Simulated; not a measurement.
# CeO2/CaF2: short-period superlattices, part 2 of 5

Wanted: band edges and complex bands along the stacking of CeO2/CaF2. The crystals are CeO2 fluorite(111) and CaF2 fluorite(111), on a common net of side 3.878 Å (+0.4 % and -0.5 % against typed lattice constants near PBE's). Layer spacings come from each crystal relaxed along the normal on that net, and the joins take bond lengths estimated from both crystals. The stacks are then relaxed. The first steps treat the bulk crystals alone.

PBE DFT, plane waves, PAW files (the session's first sound run).

So far, gap on the k-mesh (eV): step 3 (the bulk crystal and its band edges, strain 0.0045, crystal …) 1.89.

## Step 4: Relaxing along the normal, strain -0.0047, crystal CaF2 fluorite(111)

System of this step: CaF2. It takes space group R-3m (No. 166, trigonal). Conventional cell: a = 3.878 Å, b = 3.878 Å, c = 9.575 Å, α = 90.00°, β = 90.00°, γ = 120.00°. F has 4 Ca at 2.38 to 2.39 Å nearest. Nearest to Ca lie 8 F at 2.38 to 2.39 Å. Farther neighbours and most contacts between anions are not listed.

The crystal is held to the common net and relaxed along the normal.

File input.yaml:

```yaml
crystal:
  lattice:
    - [3.878, 0.0, 0.0]
    - [-1.939, 3.3584465159, 0.0]
    - [0.0, 0.0, 9.5747350587]
  atoms:
    - { symbol: F, position: [0.0, 0.0, 0.0] }
    - { symbol: Ca, position: [0.3333333333, 0.6666666667, 0.0833333333] }
    - { symbol: F, position: [0.6666666667, 0.3333333333, 0.1666666667] }
    - { symbol: F, position: [0.3333333333, 0.6666666667, 0.3333333333] }
    - { symbol: Ca, position: [0.6666666667, 0.3333333333, 0.4166666667] }
    - { symbol: F, position: [0.0, 0.0, 0.5] }
    - { symbol: F, position: [0.6666666667, 0.3333333333, 0.6666666667] }
    - { symbol: Ca, position: [0.0, 0.0, 0.75] }
    - { symbol: F, position: [0.3333333333, 0.6666666667, 0.8333333333] }
kpoints:
  mp_grid: { grid: [8, 8, 4] }
scf:
  occupations: { method: fixed }
  max_iter: 120
hamiltonian:
  xc: pbe
output: {}
relax:
  f_tol: 0.01
  max_steps: 40
  cell: { fix: [a, b, angles] }
```

Started as:

```console
dft run input.yaml --threads 4 --pin off --max-ram 10240MiB --backend cpu --events-out ev --progress --plain --runs-dir out
```

Numbers of over 12 decimals in the logs are rounded to 6 here.

What it wrote:

```text
[...]
Crystal: 9 atoms, lattice volume = 124.702 Å³
Basis set: ecut = 420 eV, 2515 PW (Γ), exchange–correlation on 54×54×128 points (8 copies of the dense FFT grid, shifted against one another)
Bands: 45, of which v1, the nominal top of the filled ones, is band 36 counted from 1 (35 counted from 0)
Symmetry: 36 space group operations
[...]
k-points: 35 of 256
[...]
SCF iter   1: F=—  HF=-10319.427794 eV  |F-HF|=—  |Δ(HF+E_count)|=         —  Δρ=4.53e-4  dr2=3.49e-5  ethr=1.77e-3  ⟨swp⟩=5.3  Hψ=5632  notcnv=0  defer=229
[...]
SCF iter   6: F=-10319.429978 eV  HF=-10319.429978 eV  |F-HF|=4.66e-9  |Δ(HF+E_count)|=   7.82e-9  Δρ=2.70e-6  dr2=6.34e-9  ethr=1.39e-10  ⟨swp⟩=4.0  Hψ=4702  notcnv=0
SCF 1 converged in 6 iterations: F = -10319.429978 eV  dr2 = 6.34e-9
[...]
relax step   1: F+E_penalty+E_count = -10319.42997813 eV  Δ(F+E_penalty+E_count) = +0.000e0 eV  max|allowed force component| = 1.822e-2 eV/Å  Δτ_max = 0.0000 Å  P = +0.528 GPa  Ω = 124.702 Å³  fix = [a, b, alpha, beta, gamma]  reactions: a +0.704, b +0.704 GPa  (6 SCF iters, dr2 threshold 1.00e-7 eV, accepted)
Crystal: 9 atoms, lattice volume = 124.944 Å³
Basis set: ecut = 420 eV, 2517 PW (Γ), exchange–correlation on 54×54×128 points (8 copies of the dense FFT grid, shifted against one another)
[...]
SCF iter   5: F=-10319.429401 eV  HF=-10319.429401 eV  |F-HF|=6.73e-8  |Δ(HF+E_count)|=   3.95e-7  Δρ=4.91e-6  dr2=4.47e-8  ethr=1.07e-10  ⟨swp⟩=2.3  Hψ=5522  notcnv=0
SCF 2 converged in 5 iterations: F = -10319.429401 eV  dr2 = 4.47e-8
relax step   2: F+E_penalty+E_count = -10319.42940113 eV  Δ(F+E_penalty+E_count) = +5.770e-4 eV  max|allowed force component| = 7.003e-3 eV/Å  Δτ_max = 0.0044 Å  P = +0.355 GPa  Ω = 124.944 Å³  energy of the carried Pulay correction = -8.461e-4 eV  fix = [a, b, alpha, beta, gamma]  reactions: a +0.542, b +0.542 GPa  (5 SCF iters, dr2 threshold 7.67e-8 eV, accepted)
Basis set: ecut = 420 eV, 2517 PW (Γ), exchange–correlation on 54×54×144 points (8 copies of the dense FFT grid, shifted against one another)
[...]
SCF iter   6: F=-10319.430309 eV  HF=-10319.430309 eV  |F-HF|=1.46e-11  |Δ(HF+E_count)|=   1.37e-9  Δρ=8.74e-8  dr2=8.29e-12  ethr=1.00e-12  ⟨swp⟩=3.0  Hψ=5907  notcnv=0
SCF 3 converged in 6 iterations: F = -10319.430309 eV  dr2 = 8.29e-12
relax step   3: F+E_penalty+E_count = -10319.43030917 eV  Δ(F+E_penalty+E_count) = -9.080e-4 eV  max|allowed force component| = 6.991e-3 eV/Å  Δτ_max = 0.0000 Å  P = +0.371 GPa  Ω = 124.944 Å³  fix = [a, b, alpha, beta, gamma]  reactions: a +0.551, b +0.551 GPa  stress off target by 1.14e-2 GPa on what of the cell is left free  SCF on the basis re-selected at this cell (its energy is not comparable with the rows above)  (6 SCF iters)
basis re-selected at this cell: Δ(F+E_penalty+E_count) = -9.080e-4 eV, ΔP = +0.015 GPa vs the last step (what re-selecting the basis moved, of the pressure what is left beyond the Pulay correction that the steps carried, after the strain that the cell walked since its last selection, with what the two solves' SCF thresholds leave and, on support functions, any second-order correction that the steps lacked; it is no measure of the basis error at this ecutwfc). The dense FFT grid was sized anew with the basis: this SCF ran on 27×27×72 points, the steps before it on 27×27×64, so part of this shift can come from that change (see relax.cell in the input reference). [rest of the remark cut]
SCF converged after 6 iterations
Free energy (F): -10319.430309 eV
[...]
Internal energy: -10319.430309 eV  (E = F + TS)
E sigma→0 (E₀):  -10319.430309 eV
Fermi energy:    3.116165 eV
[...]
--- Forces (eV/Å), atoms counted from 1 ---
  atom   1  F     -0.00000000    -0.00000000     0.00699054
  atom   2  Ca     0.00000000     0.00000000     0.00000000
  atom   3  F      0.00000000     0.00000000    -0.00699054
  atom   4  F     -0.00000000    -0.00000000     0.00699054
  atom   5  Ca    -0.00000000    -0.00000000     0.00000000
  atom   6  F      0.00000000     0.00000000    -0.00699054
  atom   7  F     -0.00000000    -0.00000000     0.00699054
  atom   8  Ca     0.00000000     0.00000000    -0.00000000
  atom   9  F      0.00000000     0.00000000    -0.00699054
  max |Σ_I F_I| component: 6.17e-18 eV/Å
--- Stress (GPa, compression-positive) ---
        0.550552       0.000000       0.000000
        0.000000       0.550552      -0.000000
        0.000000      -0.000000       0.011418
  P = ⅓ Tr σ = 0.3708 GPa (3.708 kbar)
--- Relaxed structure (2 steps of the walk, 2 accepted, 1 SCFs on fresh bases) ---
[...]
cell:  # Å, volume = 124.9441 Å³
    - [3.878000, 0, 0]
    - [-1.939000, 3.358447, 0]
    - [0, 0, 9.593334]
  atoms:
    - { symbol: F, position: [0, 0, -0.000459534] }
    - { symbol: Ca, position: [0.333333, 0.666667, 0.083333] }
    - { symbol: F, position: [0.666667, 0.333333, 0.167126] }
    - { symbol: F, position: [0.333333, 0.666667, 0.332874] }
    - { symbol: Ca, position: [0.666667, 0.333333, 0.416667] }
    - { symbol: F, position: [0, 0, 0.500460] }
    - { symbol: F, position: [0.666667, 0.333333, 0.666207] }
    - { symbol: Ca, position: [0, 0, 0.750000] }
    - { symbol: F, position: [0.333333, 0.666667, 0.833793] }
```

The job ended after 3.5 s (4 threads of Intel Xeon Platinum 8488C (Sapphire Rapids), shared host; peak memory 0.6 GiB).

Relaxation path:

```csv
step,energy less that of the first step (eV),largest force component (eV/Å),pressure (GPa),volume (Å³)
1,0.0000,0.0182,0.53,124.70
2,0.0006,0.0070,0.36,124.94
3*,-0.0003,0.0070,0.37,124.94
```

Relaxation steps marked * repeat the geometry before them on a plane-wave basis chosen anew for their cell, so energy and pressure can jump there.

Forces are held to the 36 operations that the run works with; a distortion that breaks them can't arise in this run.

```csv
"conventional cell, symmetrised",before,after,change
a (Å),3.878,3.878,+0.0 %
b (Å),3.878,3.878,+0.0 %
c (Å),9.575,9.593,+0.2 %
volume (Å³/atom),13.86,13.88,+0.2 %
```

Numbers from this step:

```
free energy  : -10319.4303 eV
Fermi energy : 3.116 eV
pressure     : 0.3708 GPa
```

## Step 5: Band edges, strain -0.0047, crystal CaF2 fluorite(111)

The band edges of the next crystal.

File input.yaml:

```yaml
crystal:
  lattice:
    - [3.878, 0.0, 0.0]
    - [-1.939, 3.3584465159, 0.0]
    - [0.0, 0.0, 9.5933343784]
  atoms:
    - { symbol: F, position: [0.0, 0.0, -0.0004595338] }
    - { symbol: Ca, position: [0.3333333333, 0.6666666667, 0.0833333333] }
    - { symbol: F, position: [0.6666666667, 0.3333333333, 0.1671262005] }
    - { symbol: F, position: [0.3333333333, 0.6666666667, 0.3328737995] }
    - { symbol: Ca, position: [0.6666666667, 0.3333333333, 0.4166666667] }
    - { symbol: F, position: [0.0, 0.0, 0.5004595338] }
    - { symbol: F, position: [0.6666666667, 0.3333333333, 0.6662071328] }
    - { symbol: Ca, position: [0.0, 0.0, 0.75] }
    - { symbol: F, position: [0.3333333333, 0.6666666667, 0.8337928672] }
kpoints:
  mp_grid: { grid: [8, 8, 4] }
  band_path: { path: [VBM, CBM], npoints: 24 }
scf:
  occupations: { method: fixed }
  max_iter: 120
hamiltonian:
  xc: pbe
output:
  eigenvalues: true
checkpoint:
  write: CaF2.run
  compress: false
  write_wavefunctions: false
```

What it wrote:

```text
[...]
Crystal: 9 atoms, lattice volume = 124.944 Å³
Basis set: ecut = 420 eV, 2517 PW (Γ)
Bands: 45, of which v1, the nominal top of the filled ones, is band 36 counted from 1 (35 counted from 0)
Symmetry: 36 space group operations
[...]
k-points: 35 of 256
[...]
SCF iter   1: F=—  HF=-10319.429196 eV  |F-HF|=—  |Δ(HF+E_count)|=         —  Δρ=4.47e-4  dr2=3.28e-5  ethr=1.77e-3  ⟨swp⟩=5.3  Hψ=5624  notcnv=0  defer=229
[...]
SCF iter   6: F=-10319.431332 eV  HF=-10319.431332 eV  |F-HF|=2.22e-9  |Δ(HF+E_count)|=   1.03e-8  Δρ=1.87e-6  dr2=3.02e-9  ethr=1.39e-10  ⟨swp⟩=13.2  Hψ=7883  notcnv=0
SCF 1 converged in 6 iterations: F = -10319.431332 eV  dr2 = 3.02e-9
[...]
SCF converged after 6 iterations
Free energy (F): -10319.431332 eV
[...]
Internal energy: -10319.431332 eV  (E = F + TS)
E sigma→0 (E₀):  -10319.431332 eV
Fermi energy:    3.116220 eV
[...]
--- Band table (eV; the first three rows and the last of 35) ---
  k-point 0: bands = [... 32 lower, 2.4744, 2.8600, 2.8600, 2.8717, 10.2862, 12.1561, 12.1561, 12.1989, ... 5 higher]
  k-point 1: bands = [... 32 lower, 2.6166, 2.7909, 2.8296, 2.8296, 10.4666, 11.5748, 12.2128, 12.2128, ... 5 higher]
  k-point 2: bands = [... 32 lower, 2.7427, 2.7427, 2.7427, 2.7427, 10.9474, 10.9474, 12.2504, 12.2504, ... 5 higher]
  k-point 34: bands = [... 32 lower, 2.8134, 2.8134, 2.9048, 2.9048, 11.5426, 11.5426, 11.7784, 12.5513, ... 5 higher]
```

Wall time 4.7 s (4 threads); peak memory 0.55 GiB.

This step gave:

```yaml
free_energy: -10319.4313 eV
gap_on_the_k_mesh: 7.170 eV
gap_on_path: 7.170 eV, by band count; negative where bands overlap
edge_places_on_path: 0, 0.9354 1/A along the path
```

The electronic bands at the labelled points (eV, zero at the Fermi level (highest filled level under fixed occupations); v1 is the highest filled band, c1 the lowest empty one):

```csv
point,v4,v3,v2,v1,c1
VBM,-0.55,-0.36,-0.34,0.00,8.06
halfway,-0.40,-0.37,-0.36,-0.21,8.36
CBM,-0.64,-0.26,-0.26,-0.24,7.17
```

The searched edges give 7.17 eV, as on the mesh.

## Step 6: Relaxing the interfaces, stack CeO2 3 / CaF2 9, atomic layers of each crystal 3×9

System of this step: CeO2 (3) / CaF2 (9). The cell holds 12 atoms: 2 O, 1 Ce, 6 F and 3 Ca. Its edges and angles: a = 3.878 Å, b = 3.878 Å, c = 12.930 Å, α = 98.6°, β = 81.4°, γ = 120.0°. Regions: 0: CeO2, 3 atoms (2 O and 1 Ce); 1: CaF2, 9 atoms (6 F and 3 Ca). The structure's axis is c.

The stack is relaxed at a fixed cell, since the spacings at the joins were only estimated. The total length stays as laid.

File input.yaml:

```yaml
crystal:
  lattice:
    - [3.878, 0.0, 0.0]
    - [-1.939, 3.3584465159, 0.0]
    - [1.939, -1.119482172, 12.7346022309]
  atoms:
    - { symbol: O, position: [0.0, 0.0, 0.0] }
    - { symbol: Ce, position: [0.312798799, 0.687201201, 0.061603603] }
    - { symbol: O, position: [0.625597598, 0.374402402, 0.123207206] }
    - { symbol: F, position: [0.2508764357, 0.7491235643, 0.2473706928] }
    - { symbol: Ca, position: [0.5631685938, 0.4368314062, 0.3104942186] }
    - { symbol: F, position: [-0.1245392482, 0.1245392482, 0.3736177445] }
    - { symbol: F, position: [0.500506641, 0.499493359, 0.4984800771] }
    - { symbol: Ca, position: [-0.187201201, 0.187201201, 0.561603603] }
    - { symbol: F, position: [0.1250909571, 0.8749090429, 0.6247271288] }
    - { symbol: F, position: [-0.2498631538, 0.2498631538, 0.7495894615] }
    - { symbol: Ca, position: [0.0624290042, 0.9375709958, 0.8127129873] }
    - { symbol: F, position: [0.3747211623, 0.6252788377, 0.8758365132] }
kpoints:
  mp_grid: { grid: [8, 8, 2] }
scf:
  occupations: { method: fixed }
  max_iter: 120
hamiltonian:
  xc: pbe
output:
  eigenvalues: false
  forces: true
relax:
  f_tol: 0.02
  max_steps: 40
```

What it wrote:

```text
Warning: crystal.symmetry: narrowed to the stabiliser of the k-point mesh — unitary ops 12 → 4; excluded 8 operations that carry a point of the 8×8×2 mesh (shift [0, 0, 0]) off the mesh (the run samples exactly the mesh kpoints.mp_grid names, as under crystal.symmetry.detect: false, and its converged state has the mesh's symmetry, not the crystal's; ε∞, the Born charges and the force constants of a linear response (`dielectric:` by the response, `phonons.method: dfpt`) are averaged over those of the crystal's operations that the state keeps within a tolerance, where `mesh_tensors`, `unaveraged_element` or `gamma_mean_max_change_ev_ang2` stands beside them; [rest of the remark cut]
settings of this run that can trade accuracy for cost: output.eigenvalues: false. Do not mix this run's numbers with those of runs without the same settings; the input reference describes each key
[...]
Crystal: 12 atoms, lattice volume = 165.856 Å³
Basis set: ecut = 420 eV, 3289 PW (Γ), exchange–correlation on 54×54×180 points (8 copies of the dense FFT grid, shifted against one another)
Bands: 60, of which v1, the nominal top of the filled ones, is band 48 counted from 1 (47 counted from 0)
Symmetry: 4 space group operations
k-points: 42 of 128
[...]
SCF iter   1: F=—  HF=-18034.825955 eV  |F-HF|=—  |Δ(HF+E_count)|=         —  Δρ=3.88e-3  dr2=6.53e-2  ethr=1.77e-3  ⟨swp⟩=4.1  Hψ=8140  notcnv=0  defer=231
[...]
SCF iter   7: F=-18034.812600 eV  HF=-18034.812600 eV  |F-HF|=4.68e-7  |Δ(HF+E_count)|=   6.37e-6  Δρ=4.86e-5  dr2=5.24e-6  ethr=1.04e-8  ⟨swp⟩=3.2  Hψ=10492  notcnv=0
SCF 1 converged in 7 iterations: F = -18034.812600 eV  dr2 = 5.24e-6
[...]
relax step   1: F+E_penalty+E_count = -18034.81260027 eV  Δ(F+E_penalty+E_count) = +0.000e0 eV  max|allowed force component| = 5.850e-1 eV/Å  Δτ_max = 0.0000 Å  (7 SCF iters, dr2 threshold 1.00e-5 eV, accepted)
[...]
SCF iter   6: F=-18034.852775 eV  HF=-18034.852780 eV  |F-HF|=4.23e-6  |Δ(HF+E_count)|=   1.55e-5  Δρ=5.20e-5  dr2=9.47e-6  ethr=2.23e-8  ⟨swp⟩=3.3  Hψ=9785  notcnv=0
SCF 2 converged in 6 iterations: F = -18034.852775 eV  dr2 = 9.47e-6
relax step   2: F+E_penalty+E_count = -18034.85277529 eV  Δ(F+E_penalty+E_count) = -4.018e-2 eV  max|allowed force component| = 1.793e-1 eV/Å  Δτ_max = 0.0888 Å  (6 SCF iters, dr2 threshold 2.14e-5 eV, accepted)
SCF iter   1: F=—  HF=-18034.858016 eV  |F-HF|=—  |Δ(HF+E_count)|=         —  Δρ=1.58e-3  dr2=6.42e-3  ethr=2.44e-5  ⟨swp⟩=2.9  Hψ=4994  notcnv=0  defer=238
[...]
SCF iter   7: F=-18034.856097 eV  HF=-18034.856097 eV  |F-HF|=1.63e-7  |Δ(HF+E_count)|=   1.12e-8  Δρ=1.38e-5  dr2=5.03e-7  ethr=2.09e-9  ⟨swp⟩=4.0  Hψ=8450  notcnv=0
SCF 3 converged in 7 iterations: F = -18034.856097 eV  dr2 = 5.03e-7
relax step   3: F+E_penalty+E_count = -18034.85609687 eV  Δ(F+E_penalty+E_count) = -3.322e-3 eV  max|allowed force component| = 8.927e-2 eV/Å  Δτ_max = 0.0175 Å  (7 SCF iters, dr2 threshold 2.01e-6 eV, accepted)
[...]
relax step   4: F+E_penalty+E_count = -18034.85718559 eV  Δ(F+E_penalty+E_count) = -1.089e-3 eV  max|allowed force component| = 1.213e-2 eV/Å  Δτ_max = 0.0100 Å  (6 SCF iters, dr2 threshold 7.49e-7 eV, accepted)
[...]
SCF iter   5: F=-18034.857186 eV  HF=-18034.857186 eV  |F-HF|=1.29e-8  |Δ(HF+E_count)|=   4.13e-9  Δρ=2.60e-6  dr2=1.86e-8  ethr=1.04e-10  ⟨swp⟩=2.8  Hψ=6948  notcnv=0
SCF 5 converged in 5 iterations: F = -18034.857186 eV  dr2 = 1.86e-8
relax step   5: F+E_penalty+E_count = -18034.85718572 eV  Δ(F+E_penalty+E_count) = -1.264e-7 eV  max|allowed force component| = 1.216e-2 eV/Å  Δτ_max = 0.0000 Å  (5 SCF iters, accepted)
SCF converged after 5 iterations
Free energy (F): -18034.857186 eV
[...]
Internal energy: -18034.857186 eV  (E = F + TS)
E sigma→0 (E₀):  -18034.857186 eV
Fermi energy:    6.211682 eV
[...]
--- Forces (eV/Å), atoms counted from 1 ---
  atom   1  O      0.00000111    -0.00000064     0.00512089
  atom   2  Ce     0.00000000     0.00000000     0.00000000
  atom   3  O     -0.00000111     0.00000064    -0.00512089
  atom   4  F     -0.00000003     0.00000002     0.00859168
  atom   5  Ca     0.00000044    -0.00000025    -0.00568944
  atom   6  F     -0.00000041     0.00000024     0.01215812
  atom   7  F     -0.00000025     0.00000015    -0.00880458
  atom   8  Ca     0.00000000     0.00000000     0.00000000
  atom   9  F      0.00000025    -0.00000015     0.00880458
  atom  10  F      0.00000041    -0.00000024    -0.01215812
  atom  11  Ca    -0.00000044     0.00000025     0.00568944
  atom  12  F      0.00000003    -0.00000002    -0.00859168
  max |Σ_I F_I| component: 0.00e0 eV/Å
--- Relaxed structure (5 steps of the walk, 5 accepted, 0 SCFs on fresh bases) ---
  F+E_penalty+E_count = -18034.85718572 eV   max|allowed force component| = 1.216e-2 eV/Å
  atoms:
    - { symbol: O, position: [-0.000176965, 0.000176965, 0.00053211] }
    - { symbol: Ce, position: [0.312799, 0.687201, 0.061604] }
    - { symbol: O, position: [0.625775, 0.374225, 0.122675] }
    - { symbol: F, position: [0.248781, 0.751219, 0.253657] }
    - { symbol: Ca, position: [0.562358, 0.437642, 0.312925] }
    - { symbol: F, position: [-0.124945, 0.124945, 0.374833] }
    - { symbol: F, position: [0.500066, 0.499934, 0.499801] }
    - { symbol: Ca, position: [-0.187201, 0.187201, 0.561604] }
    - { symbol: F, position: [0.125531, 0.874469, 0.623406] }
    - { symbol: F, position: [-0.249458, 0.249458, 0.748375] }
    - { symbol: Ca, position: [0.063240, 0.936760, 0.810283] }
    - { symbol: F, position: [0.376817, 0.623183, 0.869550] }
[...]
```

Elapsed: 13 s, on 4 threads; peak memory 0.81 GiB; 48 s of CPU time.

The steps of the relaxation:

```csv
step,energy less that of the first step (eV),largest force component (eV/Å)
1,0.0000,0.5850
2,-0.0402,0.1793
3,-0.0435,0.0893
4,-0.0446,0.0121
5,-0.0446,0.0122
```

The atoms that moved most (Å):

```csv
atom,dx,dy,dz,length
F12,0.000,0.000,-0.080,0.080
F4,0.000,0.000,0.080,0.080
Ca5,0.000,0.000,0.031,0.031
Ca11,0.000,0.000,-0.031,0.031
F7,0.000,0.000,0.017,0.017
F9,0.000,0.000,-0.017,0.017
F10,0.000,0.000,-0.015,0.015
F6,0.000,0.000,0.015,0.015
```

Numbers from this step:

- free energy: -18034.8572 eV
- Fermi energy: 6.212 eV

The largest force component on a free atom ends at 0.012 eV/Å.

[end of part 2 of 5]

[Logs are printed without paths, hosts, clocks, repeated set-up lines and the standing remarks that a program may print on its own settings, such as how far it seeks lower states.]

[Hosts, paths, dates, database ids (printed as entryN), source tags and the programs' standing remarks are cut or masked in the printed files.]
